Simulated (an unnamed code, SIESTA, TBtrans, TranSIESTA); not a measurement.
# Green-function transport: 2 layers of NaCl(001) between Na(100) leads (relaxed at zero bias, lead layers held)

A study of how the conductance of 2 layers of NaCl(001) between Na(100) leads (relaxed at zero bias, lead layers held) changes with the level of theory. The current runs along the third cell vector; the first and last atoms are layers of the leads.

Calculated with SIESTA 5.4.2, the unnamed code, TranSIESTA 5.4.2 and TBtrans 5.4.2; PBE, numerical atomic orbitals (DZP), PseudoDojo norm-conserving files converted to PSML; other levels are named step by step, in the first sound run; inputs show where later runs differ.

## (1) Starting point

The cell holds 16 atoms: 14 Na and 2 Cl. Cell: a = 4.200 Å, b = 4.200 Å, c = 31.450 Å, α = 90.0°, β = 90.0°, γ = 90.0°. Regions: left electrode layer, 4 atoms (4 Na); scattering region, 8 atoms (6 Na and 2 Cl); right electrode layer, 4 atoms (4 Na). The structure's axis is c.

## (2) Relaxing the channel

Contact distances set the coupling to the leads, so they are relaxed before any transport step; the lead layers are held so that they stay copies of the electrode cell.

Input file RELAX.fdf:

```
SystemLabel RELAX
NumberOfAtoms 16
NumberOfSpecies 2
%block ChemicalSpeciesLabel
  1 11 Na
  2 17 Cl
%endblock ChemicalSpeciesLabel
LatticeConstant 1.0 Ang
%block LatticeVectors
  4.200000 0.000000 0.000000
  0.000000 4.200000 0.000000
  0.000000 0.000000 31.450000
%endblock LatticeVectors
AtomicCoordinatesFormat Ang
%block AtomicCoordinatesAndAtomicSpecies
  0.000000 0.000000 1.050000 1
  2.100000 2.100000 3.150000 1
  0.000000 0.000000 5.250000 1
  2.100000 2.100000 7.350000 1
  0.000000 0.000000 9.450000 1
  2.100000 2.100000 11.550000 1
  2.100000 2.100000 14.350000 2
  0.000000 0.000000 14.350000 1
  0.000000 0.000000 17.100000 2
  2.100000 2.100000 17.100000 1
  0.000000 0.000000 19.900000 1
  2.100000 2.100000 22.000000 1
  0.000000 0.000000 24.100000 1
  2.100000 2.100000 26.200000 1
  0.000000 0.000000 28.300000 1
  2.100000 2.100000 30.400000 1
%endblock AtomicCoordinatesAndAtomicSpecies
XC.Functional GGA
XC.Authors PBE
PAO.BasisSize DZP
PAO.EnergyShift 0.01 Ry
PAO.SplitNorm 0.15
Mesh.Cutoff 300 Ry
ElectronicTemperature 800 K
Spin non-polarized
MaxSCFIterations 100
SCF.MustConverge false
SCF.DM.Tolerance 0.0002
SCF.H.Tolerance 0.002 eV
SCF.Mixer.Method Pulay
SCF.Mixer.Weight 0.05
SCF.Mixer.History 10
WriteMullikenPop 1
%block kgrid.MonkhorstPack
  6 0 0 0.0
  0 6 0 0.0
  0 0 2 0.0
%endblock kgrid.MonkhorstPack
Diag.ParallelOverK true
MD.TypeOfRun Broyden
MD.Steps 40
MD.MaxForceTol 0.05 eV/Ang
MD.MaxDispl 0.15 Ang
Geometry.Must.Converge false
WriteForces true
WriteMDXmol true
%block Geometry.Constraints
  atom [1 -- 4]
  atom [13 -- 16]
%endblock Geometry.Constraints
```

Run with:

```console
OMP_NUM_THREADS=1 mpirun -n 4 siesta RELAX.fdf > relax.out
```

Numbers of over 12 decimals in the logs are rounded to 6 here.

Output:

```text
[set-up: chosen lines alone; mixer, timer, moment and ruler lines and repeats of a warning are left out throughout]
                           *  WELCOME TO SIESTA  *
reinit: Reading from file RELAX.fdf
reinit: System Label: RELAX
Semicore shell(s) with  8 electrons included in the valence for Na
%block PAO.Basis                 # Define Basis set
# WARNING: This information might be incomplete!
Na                    4                    # Species label, number of l-shells
 n=2   0   1                         # n, l, Nzeta
   2.609
   1.000
 n=3   0   2                         # n, l, Nzeta
   8.808      6.635
   1.000      1.000
 n=2   1   1                         # n, l, Nzeta
   3.003
   1.000
 n=3   1   1                         # n, l, Nzeta
   8.808
   1.000
Cl                    2                    # Species label, number of l-shells
 n=3   0   2                         # n, l, Nzeta
   4.114      2.819
   1.000      1.000
 n=3   1   2 P   1                   # n, l, Nzeta, Polarization, NzetaPol
   5.047      3.483
   1.000      1.000
%endblock PAO.Basis
siesta: System type = bulk
initatomlists: Number of atoms, orbitals, and projectors:     16   152   148
redata: Spin configuration                          = none
redata: Mesh Cutoff                                 =   300.0000 Ry
redata: Max. number of SCF Iter                     =      100
Total number of electrons:   140.000000
siesta: k-grid: Number of k-points = 46
  [ 1 -- 4 ]
  [ 13 -- 16 ]
                        Begin Broyden opt. move =      0
Attempting to read DM from file... Failed...
InitMesh: MESH = 48 x 48 x 360 = 829440
InitMesh: Mesh cutoff (required, used) =   300.000   360.982 Ry
[...]
iscf     Eharris(eV)        E_KS(eV)     FreeEng(eV)     dDmax    Ef(eV) dHmax(eV)
   scf:    1   -18309.565622   -18302.781938   -18302.868653  0.520336 -3.090512  8.532801
   scf:    2   -18299.042576   -18302.702033   -18302.799358  0.066034 -3.046594  8.410009
   scf:    3   -18303.637575   -18303.763450   -18303.856028  0.032620 -3.061173  3.802596
   scf:    4   -18303.925533   -18303.868013   -18303.961794  0.013332 -3.053203  2.205399
   scf:    5   -18303.858678   -18303.969690   -18304.063164  0.047331 -3.095661  1.786752
   scf:    6   -18303.565442   -18303.965326   -18304.062059  0.024262 -3.080661  1.899377
   scf:    7   -18303.787232   -18304.033766   -18304.127648  0.032550 -3.112293  1.500299
   scf:    8   -18304.017583   -18304.056885   -18304.150145  0.015570 -3.090190  0.761509
   scf:    9   -18304.097985   -18304.081643   -18304.175626  0.004535 -3.095049  0.371367
   scf:   10   -18304.093611   -18304.090449   -18304.184971  0.004819 -3.101362  0.061773
   scf:   11   -18304.088831   -18304.090112   -18304.184917  0.002015 -3.102994  0.104672
   scf:   12   -18304.090528   -18304.090660   -18304.185272  0.001258 -3.103227  0.033777
[... 318 or more further cycles, with the geometry moves between them ...]
   scf:    3   -18313.143180   -18304.086197   -18304.181358  0.639110 -3.118269  0.211373
   scf:    4   -18304.086289   -18304.086243   -18304.181402  0.000023 -3.118246  0.211601
   scf:    5   -18304.085210   -18304.085736   -18304.180898  0.000211 -3.118611  0.223132
   scf:    6   -18304.086644   -18304.086197   -18304.181358  0.000195 -3.118266  0.210936
   scf:    7   -18304.090441   -18304.089348   -18304.184540  0.002820 -3.112775  0.039604
mix: Pulay -- inversion failed, > SVD [rank/size] 2 / 6
   scf:    8   -18304.089435   -18304.089404   -18304.184609  0.000250 -3.112140  0.016027
   scf:    9   -18304.089419   -18304.089414   -18304.184623  0.000103 -3.111863  0.011598
   scf:   10   -18304.089412   -18304.089414   -18304.184626  0.000061 -3.111736  0.011010
   scf:   11   -18304.089401   -18304.089410   -18304.184625  0.000078 -3.111672  0.014125
   scf:   12   -18304.089401   -18304.089408   -18304.184631  0.000209 -3.111465  0.001733
   scf:   13   -18304.089418   -18304.089413   -18304.184631  0.000041 -3.111484  0.004487
   scf:   14   -18304.089397   -18304.089406   -18304.184631  0.000028 -3.111466  0.000270
SCF Convergence by DM+H criterion
max |DM_out - DM_in|         :     0.0000281294
max |H_out - H_in|      (eV) :     0.0002699236
SCF cycle converged after 14 iterations
[...]
siesta: E_KS(eV) =           -18304.0894
[...]
Max    0.031450    constrained
[...]
outcoor: Relaxed atomic coordinates (Ang):
[...]
siesta: Final energy (eV):
siesta:  Band Struct. =   -4168.128080
siesta:       Kinetic =   10904.048615
siesta:       Hartree =    8259.853275
siesta:         Edftu =       0.000000
siesta:       Eso     =       0.000000
siesta:    Ext. field =       0.000000
siesta:         Exch. =   -2700.740443
siesta:         Corr. =    -159.387879
siesta:     Bulk bias =       0.000000
siesta:   Exch.-corr. =   -2860.128322
siesta:  Ion-electron =  -27983.235488
siesta:       Ion-ion =   -6624.627485
siesta:       Ekinion =       0.000000
siesta: D3 dispersion =       0.000000
siesta:         Total =  -18304.089406
siesta:         Fermi =      -3.111466
siesta: Atomic forces (eV/Ang):
siesta:      1   -0.000000   -0.000000    0.009356
siesta:      2   -0.000000   -0.000000   -0.034448
siesta:      3    0.000000    0.000000   -0.055223
siesta:      4   -0.000000   -0.000000   -0.036131
siesta:      5    0.000002    0.000001   -0.000361
siesta:      6    0.000002    0.000003   -0.013233
siesta:      7   -0.000000    0.000000   -0.001758
siesta:      8   -0.000002   -0.000011    0.031450
siesta:      9   -0.000001   -0.000000    0.001423
siesta:     10    0.000012    0.000008   -0.030965
siesta:     11   -0.000002    0.000004    0.013668
siesta:     12    0.000009    0.000006    0.000516
siesta:     13   -0.000002   -0.000001    0.036138
siesta:     14    0.000000    0.000000    0.055228
siesta:     15    0.000000    0.000000    0.034452
siesta:     16   -0.000000   -0.000000   -0.009351
siesta: ----------------------------------------
siesta:    Tot    0.000017    0.000009    0.000759
[...]
WARNING: BASIS_ENTHALPY and BASIS_HARRIS_ENTHALPY files are deprecated. They will be removed in future releases.
[...]
Mulliken Atomic Populations:
Atom #   charge [q] valence [e]  Species
     1     0.001804    8.998196  Na
     2    -0.003854    9.003854  Na
     3    -0.001060    9.001060  Na
     4     0.003123    8.996877  Na
     5     0.014316    8.985684  Na
     6    -0.040981    9.040981  Na
     7    -0.056311    7.056311  Cl
     8     0.082951    8.917049  Na
     9    -0.056306    7.056306  Cl
    10     0.082971    8.917029  Na
    11    -0.040967    9.040967  Na
    12     0.014291    8.985709  Na
    13     0.003130    8.996870  Na
    14    -0.001064    9.001064  Na
    15    -0.003849    9.003849  Na
    16     0.001805    8.998195  Na
--------------------
 Total     0.000000
[...]
Job completed
Job completed
```

Relaxation path (22 of 26):

```tsv
step	energy less that of the first step (eV)
1	0.0000
2	-0.0011
3	0.0268
5	0.1404
6	0.0074
7	0.0325
8	0.0333
9	0.0005
11	-0.0056
12	0.0061
13	0.0016
14	0.0081
15	0.0148
16	0.0147
18	0.0140
19	0.0799
20	0.0424
21	0.0062
22	0.0021
24	0.0028
25	0.0022
26	0.0027
```

The atoms that moved most (Å):

```tsv
atom	dx	dy	dz	length
Na6	0.000	0.000	0.038	0.038
Na11	0.000	0.000	-0.038	0.038
Na8	0.000	0.000	-0.029	0.029
Na10	0.000	0.000	0.029	0.029
Na5	0.000	0.000	0.023	0.023
Na12	0.000	0.000	-0.023	0.023
Cl7	0.000	0.000	0.010	0.010
Cl9	0.000	0.000	-0.010	0.010
```

Numbers from this step:

```
free energy                            : -18304.1846 eV
Fermi energy                           : -3.111 eV
orbitals                               : 152
largest force component on a free atom : 0.03145 eV/Å
geometry steps                         : 27
```

The path lists 26 of the run's 27 geometries; the energy of the last one is missing from the table. From the first geometry to the last the energy changes by 0.00129 eV.

## (3) The same cell by plane waves

This step: PBE, plane waves with PAW; transmission by layers (unnamed code).

Plane waves have no basis tied to the atoms, so this run checks the orbital bases from outside. It uses PAW potentials and a periodic cell whose end atoms stand for the leads. Level: PBE, plane waves with PAW; transmission by layers.

Input file input.yaml:

```yaml
crystal:
  lattice:
    - [4.2, 0.0, 0.0]
    - [0.0, 4.2, 0.0]
    - [0.0, 0.0, 31.45]
  atoms:
    - { symbol: Na, position: [0.0, 0.0, 0.0333863275] }
    - { symbol: Na, position: [0.5000000001, 0.5000000001, 0.1001589825] }
    - { symbol: Na, position: [0.0, 0.0, 0.1669316375] }
    - { symbol: Na, position: [0.5000000001, 0.5000000001, 0.2337042926] }
    - { symbol: Na, position: [-2.461e-07, -1.885e-07, 0.3011985378] }
    - { symbol: Na, position: [0.4999997655, 0.4999996773, 0.3684545809] }
    - { symbol: Cl, position: [0.500000013, 0.5000000334, 0.4565988527] }
    - { symbol: Na, position: [5.48e-08, 3.296e-07, 0.4553704716] }
    - { symbol: Cl, position: [-6.02e-08, -3.11e-08, 0.5434098291] }
    - { symbol: Na, position: [0.4999996243, 0.4999997397, 0.544629027] }
    - { symbol: Na, position: [1.39e-08, -4.973e-07, 0.6315497054] }
    - { symbol: Na, position: [0.4999990606, 0.4999992372, 0.698802394] }
    - { symbol: Na, position: [0.0, 0.0, 0.7662957076] }
    - { symbol: Na, position: [0.5000000001, 0.5000000001, 0.8330683626] }
    - { symbol: Na, position: [0.0, 0.0, 0.8998410177] }
    - { symbol: Na, position: [0.5000000001, 0.5000000001, 0.9666136727] }
kpoints:
  mp_grid: { grid: [6, 6, 1] }
hamiltonian:
  xc: pbe
scf:
  occupations: { method: fermi_dirac, width: 0.05 }
output:
  transmission: { leads: [[0, 2]], e_range: [-1.0, 1.0], de: 0.04, kmesh: [12, 12] }
  write_potential: true
  write_density: true
  volumetric_format: npy
```

Run with:

```console
dft run input.yaml --threads 4 --pin off --max-ram 7168MiB --backend cpu --events-out ev --progress --plain --runs-dir out
```

Output:

```text
Warning: the atoms were moved onto the symmetric positions of the space group found under crystal.symmetry.tolerance 1.0e-5 (fractional; no operation is sought that the atoms, as they stand in a round, miss by more than twice it, and no atom is moved by as much as it), and the run uses the moved positions. Before a round's move an operation carried an atom to 2.20e-4 Å from where it should land, the largest such dist [...]
Engine: dft, aarch64-unknown-linux-gnu
Pseudopotentials: kind: paw
Pseudopotential: Na, paw, valence charge 9, recommended cutoff 420 eV (normal), Na.paw
Pseudopotential: Cl, paw, valence charge 7, recommended cutoff 420 eV (normal), Cl.paw
Functional definition: PBE
  parameter kappa = 0.804
  parameter beta = 0.066725
  exchange = pbe_x(kappa = kappa, mu = beta*pi^2/3)
  correlation = pbe_c(beta = beta)
Crystal: 16 atoms, lattice volume = 554.778 Å³
Basis set: ecut = 420 eV, 10725 PW (Γ)
Bands: 86, of which v1, the nominal top of the filled ones, is band 70 counted from 1 (69 counted from 0)
Symmetry: 16 space group operations
Space group: P4/nmm (ITA 129), of the structure as read, at distance tolerance 8.2e-5 Å
k-points: 10 of 36
Non-local potential: Na, projectors of the file, l = 0: 3, l = 1: 2, l = 2: 1
Non-local potential: Cl, projectors of the file, l = 0: 2, l = 1: 2, l = 2: 2
PAW form: soft (Blöchl's): semilocal exchange-correlation on the pseudo side does not see the compensation charge
PAW one-centre angular grid: Na, 110 points (default); XC on 64 Gauss nodes
PAW one-centre angular grid: Cl, 110 points (default); XC on 64 Gauss nodes
Initial density: superposition of atomic densities (neutral atoms: chi_scale 0, normalization atom), corrected by the library's trained network
Initial wavefunctions: pseudopotential atomic-orbital guess
Functional: x = pbe(κ = 0.804, μ = 0.219515), c = pbe(β = 0.066725)
SCF iter   1: F=—  HF=-22975.654291 eV  |F-HF|=—  |Δ(HF+E_count)|=         —  Δρ=9.90e-4  dr2=2.85e-1  ethr=1.77e-3  ⟨swp⟩=8.6  Hψ=3350  notcnv=0  defer=13
preconditioner: auto → Kerker (q_TF=auto, 2.169 Å⁻¹)  [metal: Δε(μ)=0.115 eV  Ē_g=5.414 eV  σ=0.050 eV  W_gap=0.45  n_scr=100 (ndim 8)  ℏωp=7.7 eV  f_vac=0.001  D(μ)=6.38/eV (n_scr^D=14)]
SCF iter   2: F=—  HF=-22975.648488 eV  |F-HF|=—  |Δ(HF+E_count)|=   5.80e-3  Δρ=7.12e-4  dr2=1.60e-1  ethr=2.03e-4  ⟨swp⟩=1.2  Hψ=992  notcnv=0  defer=27
SCF iter   3: F=—  HF=-22975.643675 eV  |F-HF|=—  |Δ(HF+E_count)|=   4.81e-3  Δρ=4.28e-4  dr2=6.51e-3  ethr=1.14e-4  ⟨swp⟩=1.0  Hψ=810  notcnv=0  defer=27
SCF iter   4: F=—  HF=-22975.642965 eV  |F-HF|=—  |Δ(HF+E_count)|=   7.09e-4  Δρ=1.22e-4  dr2=1.01e-3  ethr=4.65e-6  ⟨swp⟩=1.1  Hψ=811  notcnv=0  defer=27
SCF iter   5: F=—  HF=-22975.642904 eV  |F-HF|=—  |Δ(HF+E_count)|=   6.14e-5  Δρ=6.68e-5  dr2=7.50e-4  ethr=7.20e-7  ⟨swp⟩=1.0  Hψ=810  notcnv=0  defer=27
SCF iter   6: F=—  HF=-22975.642849 eV  |F-HF|=—  |Δ(HF+E_count)|=   5.43e-5  Δρ=4.35e-5  dr2=2.81e-4  ethr=5.36e-7  ⟨swp⟩=1.0  Hψ=810  notcnv=0  defer=27
SCF iter   7: F=—  HF=-22975.642821 eV  |F-HF|=—  |Δ(HF+E_count)|=   2.82e-5  Δρ=3.31e-5  dr2=6.67e-5  ethr=2.00e-7  ⟨swp⟩=1.7  Hψ=832  notcnv=0  defer=27
SCF iter   8: F=—  HF=-22975.642870 eV  |F-HF|=—  |Δ(HF+E_count)|=   4.92e-5  Δρ=2.48e-5  dr2=1.10e-5  ethr=4.76e-8  ⟨swp⟩=2.0  Hψ=1371  notcnv=0  defer=35
SCF iter   9: F=—  HF=-22975.642868 eV  |F-HF|=—  |Δ(HF+E_count)|=   2.61e-6  Δρ=6.33e-6  dr2=8.31e-7  ethr=7.82e-9  ⟨swp⟩=2.0  Hψ=1518  notcnv=0  defer=35
SCF iter  10: F=—  HF=-22975.642868 eV  |F-HF|=—  |Δ(HF+E_count)|=   3.22e-9  Δρ=1.93e-6  dr2=1.70e-7  ethr=5.94e-10  ⟨swp⟩=2.0  Hψ=931  notcnv=0  defer=35
SCF iter  11: F=-22975.642868 eV  HF=-22975.642868 eV  |F-HF|=1.21e-8  |Δ(HF+E_count)|=   8.55e-9  Δρ=8.06e-7  dr2=1.96e-8  ethr=7.14e-11  ⟨swp⟩=10.8  Hψ=2908  notcnv=0
SCF 1 converged in 11 iterations: F = -22975.642868 eV  dr2 = 1.96e-8
  greatest PAW one-centre occupation: 0.999 electrons in one spin orbital (limit 2), on the Na atom at site 12 (counted from 0), in its partial waves of l = 0
transmission: 124 of 1204 steps passed
transmission: 241 of 1204 steps passed
[...]
transmission: 1204 of 1204 steps passed
SCF converged after 11 iterations
Free energy (F): -22975.642868 eV
Harris-Foulkes:  -22975.642868 eV  (|F-HF|=1.21e-8)
Internal energy: -22975.591668 eV  (E = F + TS)
E sigma→0 (E₀):  -22975.617268 eV
Entropy (-TS):   -0.051200 eV (-3.200 meV/atom)
Fermi energy:    2.251513 eV
--- Per-component energies (eV) ---
  E_band       = -3420.342358
  E_kinetic    = 2006.170118
  E_local      = -21425.574496  (includes V_loc(G=0)·N_el)
  E_nonlocal   = 1668.099316
  E_hartree    = 7910.110496
  E_xc         = -753.372826
  E_vxc        = -936.703275  (∫ρ·V_xc dr)
  E_paw        = -5002.906704  (= ΣΔE_a)
  E_vpaw       = -552.551499  (= ΣTr[D̂ρ^β])
  E_aug_tail   = -0.000264  (compensation charges beyond the density's cutoff)
  E_ewald      = -7378.117306
  E_smearing   = -0.051200  (= −TS)
  E_closure    = 0.000000  (closes the sum)
  Σ components = -22975.642868   (vs F -22975.642868, Δ=0.00e0)
--- Band table (eV; the first three rows and the last of 10) ---
  k-point 0: bands = [... 66 lower, -0.5451, -0.1492, 0.2351, 0.8412, 1.3093, 2.1285, 2.4983, 3.5386, ... 12 higher]
  k-point 1: bands = [... 66 lower, -0.2993, 0.0839, 0.4872, 1.0654, 1.5813, 2.3422, 2.8093, 3.7442, ... 12 higher]
  k-point 2: bands = [... 66 lower, 0.4203, 0.7804, 1.2027, 1.7304, 2.3031, 2.8112, 2.9224, 2.9448, ... 12 higher]
  k-point 9: bands = [... 66 lower, 3.1979, 3.1979, 3.4145, 3.4145, 3.5212, 3.5212, 3.6402, 3.6402, ... 12 higher]
--- Transmission ---
  basis      : 149 plane waves across, 43 finite elements along
  points     : 28, standing for a mesh of 12 x 12
  energies   : 51 from -1.000000 to 1.000000 eV about the Fermi level, 0.040000 eV apart; the leads are filled to 0.000000 eV, and channels, transmission and decay are at 0.000000 eV
  crystal 0  : Na2, at the sites [0, 2], period 4.2000 Å, over 16.80 Å; its Hamiltonian steps by up to 34.0 meV: too much for a lead, lay more layers or, if its atoms are ordered, name the step of that order
    offset         : up to 0.0000 Å between an atom of the period and one for which it stands
    channels       : 1.229167e0 a spin
    conductance    : none, the energies end too early or step too widely for 300 K: set another output.transmission.e_range or a lower de, or, where they end at an eighth of basis.ecutwfc, a higher one
    slowest decay  : 0.2984 /Å at (0.5000, 0.4167)
  junction   : crystal 0 to crystal 0, 1.40 to 28.65 Å
    transmission   : 2.980484e-2 a spin
    conductance    : none, the energies end too early or step too widely for 300 K: set another output.transmission.e_range or a lower de, or, where they end at an eighth of basis.ecutwfc, a higher one
```

The job ended after 3.2 min (4 threads; peak memory 1.3 GiB).

The column dr2 measures how far the density is from self-consistency, as an energy; F and HF (Harris–Foulkes) agree once it is small.

This step gave:

| Quantity | Value |
| --- | --- |
| free energy | -22975.6429 eV |
| transmission at the Fermi level | 0.02980 |

One spin. Table of transmission by energy, zero at the Fermi level:

```tsv
energy (eV)	transmission
-1.000	0.00551
-0.960	0.00717
-0.880	0.00764
-0.840	0.00876
-0.800	0.00835
-0.720	0.0108
-0.680	0.0115
-0.640	0.0118
-0.560	0.0137
-0.520	0.0141
-0.440	0.0164
-0.400	0.0174
-0.360	0.0180
-0.280	0.0206
-0.240	0.0217
-0.200	0.0230
-0.120	0.0255
-0.080	0.0269
-0.040	0.0283
0.000	0.0298
0.040	0.0313
0.080	0.0329
0.120	0.0345
0.200	0.0380
0.240	0.0399
0.280	0.0418
0.360	0.0456
0.400	0.0477
0.440	0.0499
0.520	0.0546
0.560	0.0569
0.640	0.0621
0.680	0.0648
0.720	0.0671
0.800	0.0726
0.840	0.0750
0.880	0.0777
0.960	0.0830
1.000	0.0858
```

One spin. Table of open channels of the lead by energy, zero at the Fermi level:

```tsv
energy (eV)	open channels of the lead
-1.000	0.812
-0.920	0.840
-0.880	0.812
-0.800	0.951
-0.720	0.951
-0.640	0.924
-0.600	0.951
-0.520	0.951
-0.440	1.01
-0.360	0.951
-0.320	1.03
-0.240	1.12
-0.160	1.17
-0.120	1.12
-0.040	1.23
0.000	1.23
0.040	1.17
0.120	1.23
0.160	1.23
0.240	1.28
0.320	1.26
0.360	1.34
0.440	1.34
0.520	1.37
0.600	1.48
0.640	1.48
0.720	1.45
0.800	1.52
0.880	1.44
0.920	1.44
1.000	1.27
```

The transmission at the Fermi level is 0.0298.

(Continued in part 2 of 4.)

[Logs are printed without paths, hosts, clocks, repeated set-up lines and the standing remarks that a program may print on its own settings, such as how far it seeks lower states.]

[Hosts, paths, dates, database ids (printed as entryN), source tags and the programs' standing remarks are cut or masked in the printed files.]

[The hand estimate by Mott's formula is printed only where it lies within 25 % of the full integral.]
